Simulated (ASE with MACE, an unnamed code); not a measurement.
# A vacancy of Ru at several sites of (10-13) twin boundary in hcp Ru with 13 % Mo, 0 of 9 solute atoms at the boundaries (70 atoms)

Aim: make a vacancy of Ru at several sites of (10-13) twin boundary in hcp Ru with 13 % Mo, 0 of 9 solute atoms at the boundaries (70 atoms), relax each, and compare their energies.

Program: the unnamed code. Level of theory: Kohn-Sham DFT, PBE, PAW (set soft_2), plane waves. Results are calculated unless marked as measured.

## Step 1: The starting structure

The cell holds 70 atoms: 61 Ru and 9 Mo. Its edges and angles: a = 9.236 Å, b = 5.450 Å, c = 22.297 Å, α = 90.0°, β = 90.0°, γ = 63.7°. It derives from Ru and Mo. Two grains of Ru, mirror images, two boundaries a cell, the joint chosen and relaxed with the MACE-MP-0b2 potential; the cell scaled by Vegard's rule for 9 Mo among 70 atoms, 0 of them put at random on the 23 sites nearest the other grain and the rest on the 23 sites farthest from it; atoms relaxed with that potential at fixed cell. Lattice constants are starting values near those of PBE. Regions: lower grain, 38 atoms (32 Ru and 6 Mo); upper grain, 32 atoms (29 Ru and 3 Mo).

What the set-up can't give: The cell is under 6 Å thick along one periodic direction, so every atom has periodic images of itself close by, which move with it and show among its neighbours and in g(r).

## Step 2: Single point at the start

A single point comes first, to see the forces before anything moves.

File input.yaml:

```yaml
crystal:
  lattice:
    - [9.23556, 0.0, 0.0]
    - [2.4124, 4.88741, 0.0]
    - [0.0, 0.0, 22.29655]
  atoms:
    - { symbol: Ru, position: [0.22933, 0.13595, 0.9915] }
    - { symbol: Ru, position: [0.96531, 0.1708, 0.04903] }
    - { symbol: Ru, position: [0.53011, 0.98123, 0.04386] }
    - { symbol: Ru, position: [0.22582, 0.26475, 0.09721] }
    - { symbol: Ru, position: [0.74275, 0.11031, 0.10705] }
    - { symbol: Ru, position: [0.45279, 0.34022, 0.15145] }
    - { symbol: Mo, position: [0.99411, 0.18686, 0.16643] }
    - { symbol: Ru, position: [0.6879, 0.43092, 0.21192] }
    - { symbol: Ru, position: [0.23476, 0.2667, 0.22007] }
    - { symbol: Ru, position: [0.92773, 0.01111, 0.27164] }
    - { symbol: Mo, position: [0.47723, 0.35297, 0.27832] }
    - { symbol: Mo, position: [0.16563, 0.08154, 0.32545] }
    - { symbol: Ru, position: [0.71247, 0.4353, 0.3395] }
    - { symbol: Ru, position: [0.41141, 0.16129, 0.38239] }
    - { symbol: Ru, position: [0.95536, 0.00963, 0.3963] }
    - { symbol: Ru, position: [0.66459, 0.24055, 0.44209] }
    - { symbol: Ru, position: [0.19178, 0.09195, 0.44671] }
    - { symbol: Ru, position: [0.89842, 0.32828, 0.50204] }
    - { symbol: Ru, position: [0.44135, 0.1709, 0.49994] }
    - { symbol: Ru, position: [0.91055, 0.42279, 0.95401] }
    - { symbol: Ru, position: [0.47024, 0.22939, 0.94544] }
    - { symbol: Ru, position: [0.16409, 0.44148, 0.89816] }
    - { symbol: Ru, position: [0.70461, 0.30297, 0.89386] }
    - { symbol: Ru, position: [0.41414, 0.49967, 0.84167] }
    - { symbol: Ru, position: [0.95525, 0.3364, 0.83362] }
    - { symbol: Mo, position: [0.66409, 0.56161, 0.78891] }
    - { symbol: Ru, position: [0.20247, 0.40139, 0.7779] }
    - { symbol: Mo, position: [0.91238, 0.10033, 0.72832] }
    - { symbol: Ru, position: [0.44786, 0.45497, 0.72078] }
    - { symbol: Ru, position: [0.15291, 0.1726, 0.67476] }
    - { symbol: Ru, position: [0.69752, 0.5074, 0.66453] }
    - { symbol: Ru, position: [0.40624, 0.22454, 0.61638] }
    - { symbol: Ru, position: [0.94851, 0.05608, 0.60603] }
    - { symbol: Ru, position: [0.65669, 0.27136, 0.56165] }
    - { symbol: Ru, position: [0.1892, 0.1239, 0.55642] }
    - { symbol: Ru, position: [0.23179, 0.63655, 0.99285] }
    - { symbol: Ru, position: [0.96793, 0.6678, 0.04998] }
    - { symbol: Ru, position: [0.52847, 0.49059, 0.04521] }
    - { symbol: Ru, position: [0.22339, 0.77115, 0.09841] }
    - { symbol: Ru, position: [0.74727, 0.60806, 0.10834] }
    - { symbol: Ru, position: [0.455, 0.8383, 0.15172] }
    - { symbol: Mo, position: [0.99611, 0.69696, 0.1682] }
    - { symbol: Ru, position: [0.6849, 0.92996, 0.21152] }
    - { symbol: Ru, position: [0.24193, 0.76793, 0.22065] }
    - { symbol: Mo, position: [0.925, 0.52212, 0.27452] }
    - { symbol: Mo, position: [0.47384, 0.85639, 0.27883] }
    - { symbol: Ru, position: [0.17336, 0.57788, 0.32477] }
    - { symbol: Ru, position: [0.7082, 0.94074, 0.33985] }
    - { symbol: Ru, position: [0.4146, 0.66233, 0.38259] }
    - { symbol: Ru, position: [0.95559, 0.51743, 0.39804] }
    - { symbol: Ru, position: [0.66078, 0.74043, 0.44087] }
    - { symbol: Ru, position: [0.19318, 0.59424, 0.44395] }
    - { symbol: Ru, position: [0.90008, 0.82471, 0.50272] }
    - { symbol: Ru, position: [0.43993, 0.67032, 0.50119] }
    - { symbol: Ru, position: [0.91305, 0.92078, 0.95512] }
    - { symbol: Ru, position: [0.47118, 0.72319, 0.94344] }
    - { symbol: Ru, position: [0.16487, 0.9343, 0.8972] }
    - { symbol: Ru, position: [0.70251, 0.80932, 0.89427] }
    - { symbol: Ru, position: [0.41075, 0.00745, 0.8425] }
    - { symbol: Ru, position: [0.9525, 0.83602, 0.83582] }
    - { symbol: Ru, position: [0.66512, 0.05803, 0.78812] }
    - { symbol: Ru, position: [0.20271, 0.89393, 0.77783] }
    - { symbol: Ru, position: [0.91317, 0.60842, 0.72972] }
    - { symbol: Mo, position: [0.44633, 0.96243, 0.71994] }
    - { symbol: Ru, position: [0.15739, 0.66445, 0.67404] }
    - { symbol: Ru, position: [0.69716, 0.00289, 0.66235] }
    - { symbol: Ru, position: [0.40177, 0.72194, 0.61854] }
    - { symbol: Ru, position: [0.944, 0.56506, 0.60753] }
    - { symbol: Ru, position: [0.65543, 0.77048, 0.56059] }
    - { symbol: Ru, position: [0.1867, 0.62057, 0.55438] }
kpoints:
  mp_grid: { grid: [2, 3, 1] }
hamiltonian:
  xc: pbe
scf:
  occupations: { method: fermi_dirac, width: 0.1 }
output:
  forces: true
```

Run with:

```console
dft run input.yaml --threads 6 --pin off --max-ram 102400MiB --backend cuda --events-out ev --progress --plain --runs-dir out
```

Numbers of over 12 decimals in the logs are rounded to 6 here.

The program printed:

```text
[...]
Pseudopotentials: kind: paw
Pseudopotential: Ru, paw, valence charge 16, recommended cutoff 420 eV (normal), Ru.paw
Pseudopotential: Mo, paw, valence charge 14, recommended cutoff 420 eV (normal), Mo.paw
[... 5 lines on functional and potentials left out ...]
device memory: the entry about to start is reckoned to put 19.1 GiB on a device that reports 56.6 GiB free
GPU FFT provider: cuFFT
GPU libraries: cuBLAS 13.8.2, cuFFT 12.4.0, cuSOLVER 12.3.4
Crystal: 70 atoms, lattice volume = 1006.421 Å³
Basis set: ecut = 420 eV, 19611 PW (Γ), exchange–correlation on 128×80×300 points (8 copies of the dense FFT grid, shifted against one another)
Bands: 662, of which v1, the nominal top of the filled ones, is band 551 counted from 1 (550 counted from 0)
Symmetry: 1 space group operations
Space group: P1 (ITA 1), of the structure as read, at distance tolerance 1.0e-4 Å
k-points: 4 of 6 (time reversal used)
[... 5 lines on functional and potentials left out ...]
Initial density: superposition of atomic densities (neutral atoms: chi_scale 0, normalization atom), corrected by the library's trained network
Initial wavefunctions: pseudopotential atomic-orbital guess
GPU buffer pool allocated for 384000 grid points (all kernels)
GPU transforms: local potential and band sums: pruned to the plane-wave sphere, on 64×40×150
[...]
SCF iter   1: F=—  HF=-403195.114080 eV  |F-HF|=—  |Δ(HF+E_count)|=         —  Δρ=1.14e-2  dr2=1.20e1  ethr=1.77e-3  ⟨swp⟩=5.0  Hψ=8083  notcnv=0  defer=4
preconditioner: auto → Kerker (q_TF=auto, 2.770 Å⁻¹)  [metal: Δε(μ)=0.007 eV  Ē_g=4.483 eV  σ=0.100 eV  W_gap=0.02  n_scr=370 (ndim 8)  ℏωp=27.3 eV  f_vac=0.000  D(μ)=69.25/eV (n_scr^D=738)]
[...]
SCF iter   8: F=—  HF=-403195.039023 eV  |F-HF|=—  |Δ(HF+E_count)|=   5.84e-8  Δρ=1.89e-6  dr2=1.31e-7  ethr=9.07e-12  ⟨swp⟩=4.0  Hψ=8031  notcnv=0
SCF iter   9: F=-403195.039023 eV  HF=-403195.039023 eV  |F-HF|=1.30e-8  |Δ(HF+E_count)|=   6.23e-9  Δρ=6.20e-7  dr2=1.77e-8  ethr=9.07e-12  ⟨swp⟩=3.0  Hψ=7069  notcnv=0
SCF 1 converged in 9 iterations: F = -403195.039023 eV  dr2 = 1.77e-8
[...]
SCF converged after 9 iterations
Free energy (F): -403195.039023 eV
Harris-Foulkes:  -403195.039023 eV  (|F-HF|=1.30e-8)
Internal energy: -403192.707287 eV  (E = F + TS)
E sigma→0 (E₀):  -403193.873155 eV
Entropy (-TS):   -2.331735 eV (-33.311 meV/atom)
Fermi energy:    22.055281 eV
--- Per-component energies (eV) ---
[...]
Σ components = -403195.039023   (vs F -403195.039023, Δ=0.00e0)
--- Forces (eV/Å), atoms counted from 1 ---
  atom   1  Ru     0.35370328     0.00017921    -0.12331712
  atom   2  Ru    -0.35865619    -0.16016458     0.54342795
  atom   3  Ru     0.01131553     0.35821889     0.57216829
  atom   4  Ru    -0.24885932     0.62018190     0.89165923
[...]
atom  70  Ru     0.60051803     0.27343114     0.67370625
  max |Σ_I F_I| component: 4.93e-6 eV/Å
```

Run time: 5.7 s. Hardware: 1 × NVIDIA H100 80GB HBM3 with 6 threads of AMD EPYC 7R13 (Zen 3), shared host; peak memory 1.3 GiB.

In the SCF lines HF is the Harris–Foulkes energy and dr2 the Hartree energy of the density residual, in eV; the loop may stop once dr2 is under the threshold and the program's other checks hold. Hψ counts applications of the Hamiltonian.

That memory is the host's; the program planned 19.1 GiB on the GPU.

The r.m.s. force at the start is 0.33 eV/Å.

## Step 3: Relaxation

With the cell held, the atoms are moved downhill towards a nearby minimum.

File input.yaml:

```yaml
crystal:
  lattice:
    - [9.23556, 0.0, 0.0]
    - [2.4124, 4.88741, 0.0]
    - [0.0, 0.0, 22.29655]
  atoms:
    [... the 70 atom lines of step 2 ...]
kpoints:
  mp_grid: { grid: [2, 3, 1] }
hamiltonian:
  xc: pbe
scf:
  occupations: { method: fermi_dirac, width: 0.1 }
output:
  forces: true
relax:
  f_tol: 0.05
  max_steps: 150
```

The program printed:

```text
[...]
GPU FFT provider: cuFFT
GPU libraries: cuBLAS 13.8.2, cuFFT 12.4.0, cuSOLVER 12.3.4
Crystal: 70 atoms, lattice volume = 1006.421 Å³
Basis set: ecut = 420 eV, 19611 PW (Γ), exchange–correlation on 128×80×300 points (8 copies of the dense FFT grid, shifted against one another)
Bands: 662, of which v1, the nominal top of the filled ones, is band 551 counted from 1 (550 counted from 0)
Symmetry: 1 space group operations
[...]
k-points: 4 of 6 (time reversal used)
[...]
GPU buffer pool allocated for 384000 grid points (all kernels)
[...]
SCF iter   1: F=—  HF=-403195.114080 eV  |F-HF|=—  |Δ(HF+E_count)|=         —  Δρ=1.14e-2  dr2=1.20e1  ethr=1.77e-3  ⟨swp⟩=5.0  Hψ=8083  notcnv=0  defer=4
[...]
SCF iter   5: F=—  HF=-403195.039044 eV  |F-HF|=—  |Δ(HF+E_count)|=   2.79e-3  Δρ=7.42e-5  dr2=4.55e-4  ethr=7.63e-7  ⟨swp⟩=2.0  Hψ=3140  notcnv=0  defer=7
SCF iter   6: F=-403195.039005 eV  HF=-403195.039024 eV  |F-HF|=1.93e-5  |Δ(HF+E_count)|=   1.97e-5  Δρ=2.78e-5  dr2=2.17e-5  ethr=5.67e-9  ⟨swp⟩=2.0  Hψ=9707  notcnv=0
SCF 1 converged in 6 iterations: F = -403195.039005 eV  dr2 = 2.17e-5
[...]
relax step   1: F+E_penalty+E_count = -403195.03900483 eV  Δ(F+E_penalty+E_count) = +0.000e0 eV  max|allowed force component| = 9.192e-1 eV/Å  Δτ_max = 0.0000 Å  (6 SCF iters, dr2 threshold 6.25e-5 eV, accepted)
[... from here on, the SCF cycles and remarks between the steps are left out ...]
relax step   2: F+E_penalty+E_count = -403196.38009334 eV  Δ(F+E_penalty+E_count) = -1.341e0 eV  max|allowed force component| = 5.797e-1 eV/Å  Δτ_max = 0.1950 Å  (6 SCF iters, dr2 threshold 5.28e-5 eV, accepted)
relax step   3: F+E_penalty+E_count = -403196.77226286 eV  Δ(F+E_penalty+E_count) = -3.922e-1 eV  max|allowed force component| = 2.415e-1 eV/Å  Δτ_max = 0.2000 Å  (6 SCF iters, dr2 threshold 2.10e-5 eV, accepted)
relax step   4: F+E_penalty+E_count = -403197.08830502 eV  Δ(F+E_penalty+E_count) = -3.160e-1 eV  max|allowed force component| = 3.175e-1 eV/Å  Δτ_max = 0.2000 Å  (7 SCF iters, dr2 threshold 1.01e-5 eV, accepted)
relax step   5: F+E_penalty+E_count = -403197.31503454 eV  Δ(F+E_penalty+E_count) = -2.267e-1 eV  max|allowed force component| = 4.018e-1 eV/Å  Δτ_max = 0.1908 Å  (8 SCF iters, dr2 threshold 1.75e-5 eV, accepted)
relax step   6: F+E_penalty+E_count = -403197.56751088 eV  Δ(F+E_penalty+E_count) = -2.525e-1 eV  max|allowed force component| = 5.492e-1 eV/Å  Δτ_max = 0.1503 Å  (7 SCF iters, dr2 threshold 1.00e-4 eV, accepted)
relax step   7: F+E_penalty+E_count = -403197.85724389 eV  Δ(F+E_penalty+E_count) = -2.897e-1 eV  max|allowed force component| = 6.240e-1 eV/Å  Δτ_max = 0.1943 Å  (6 SCF iters, dr2 threshold 1.00e-4 eV, accepted)
relax step   8: F+E_penalty+E_count = -403197.86269274 eV  Δ(F+E_penalty+E_count) = -5.449e-3 eV  max|allowed force component| = 1.165e0 eV/Å  Δτ_max = 0.2000 Å  (7 SCF iters, dr2 threshold 1.00e-4 eV, accepted)
relax step   9: F+E_penalty+E_count = -403197.99047964 eV  Δ(F+E_penalty+E_count) = -1.278e-1 eV  max|allowed force component| = 2.358e-1 eV/Å  Δτ_max = 0.0722 Å  (6 SCF iters, dr2 threshold 1.00e-4 eV, accepted)
relax step  10: F+E_penalty+E_count = -403197.99060244 eV  Δ(F+E_penalty+E_count) = -1.228e-4 eV  max|allowed force component| = 2.357e-1 eV/Å  Δτ_max = 0.0003 Å  (6 SCF iters, dr2 threshold 3.48e-6 eV, accepted)
relax step  11: F+E_penalty+E_count = -403197.99470256 eV  Δ(F+E_penalty+E_count) = -4.100e-3 eV  max|allowed force component| = 1.146e-1 eV/Å  Δτ_max = 0.0630 Å  (6 SCF iters, dr2 threshold 3.47e-6 eV, accepted)
relax step  12: F+E_penalty+E_count = -403198.00461076 eV  Δ(F+E_penalty+E_count) = -9.908e-3 eV  max|allowed force component| = 2.372e-2 eV/Å  Δτ_max = 0.0371 Å  (6 SCF iters, dr2 threshold 3.10e-6 eV, accepted)
relax step  13: F+E_penalty+E_count = -403198.00461149 eV  Δ(F+E_penalty+E_count) = -7.213e-7 eV  max|allowed force component| = 2.377e-2 eV/Å  Δτ_max = 0.0000 Å  (6 SCF iters, accepted)
SCF converged after 6 iterations
Free energy (F): -403198.004611 eV
[...]
Internal energy: -403195.947117 eV  (E = F + TS)
E sigma→0 (E₀):  -403196.975864 eV
Entropy (-TS):   -2.057495 eV (-29.393 meV/atom)
Fermi energy:    22.040091 eV
[...]
Σ components = -403198.004611   (vs F -403198.004611, Δ=0.00e0)
--- Forces (eV/Å), atoms counted from 1 ---
  atom   1  Ru     0.00007735     0.00787473    -0.01766035
  atom   2  Ru     0.00888258     0.01064122    -0.00391007
  atom   3  Ru    -0.00578752    -0.01147978     0.00564781
  atom   4  Ru    -0.00711156    -0.00794892     0.02376804
[...]
atom  70  Ru     0.00063155    -0.01170903     0.00113466
  max |Σ_I F_I| component: 2.91e-7 eV/Å
--- Relaxed structure (13 steps of the walk, 13 accepted, 0 SCFs on fresh bases) ---
  F+E_penalty+E_count = -403198.00461149 eV   max|allowed force component| = 2.377e-2 eV/Å
  atoms:
    - { symbol: Ru, position: [0.257104, 0.056242, 0.998229] }
    - { symbol: Ru, position: [0.942460, 0.293204, 0.051723] }
    - { symbol: Ru, position: [0.489591, 1.132070, 0.057243] }
    - { symbol: Ru, position: [0.192976, 0.354575, 0.098663] }
[...]
- { symbol: Ru, position: [0.193277, 0.606383, 0.557715] }
```

It took 21 s on 1 × NVIDIA H100 80GB HBM3 with 6 threads; peak memory 1.4 GiB.

That memory is the host's; the program planned 19.1 GiB on the GPU.

The relaxation converged after 13 steps, 2.97 eV below its start, with a largest force component of 0.024 eV/Å.

[end of part 1 of 3]

[Logs are printed without paths, hosts, clocks, repeated set-up lines and the standing remarks that a program may print on its own settings, such as how far it seeks lower states.]

[Hosts, paths, dates, database ids (printed as entryN), source tags and the programs' standing remarks are cut or masked in the printed files.]
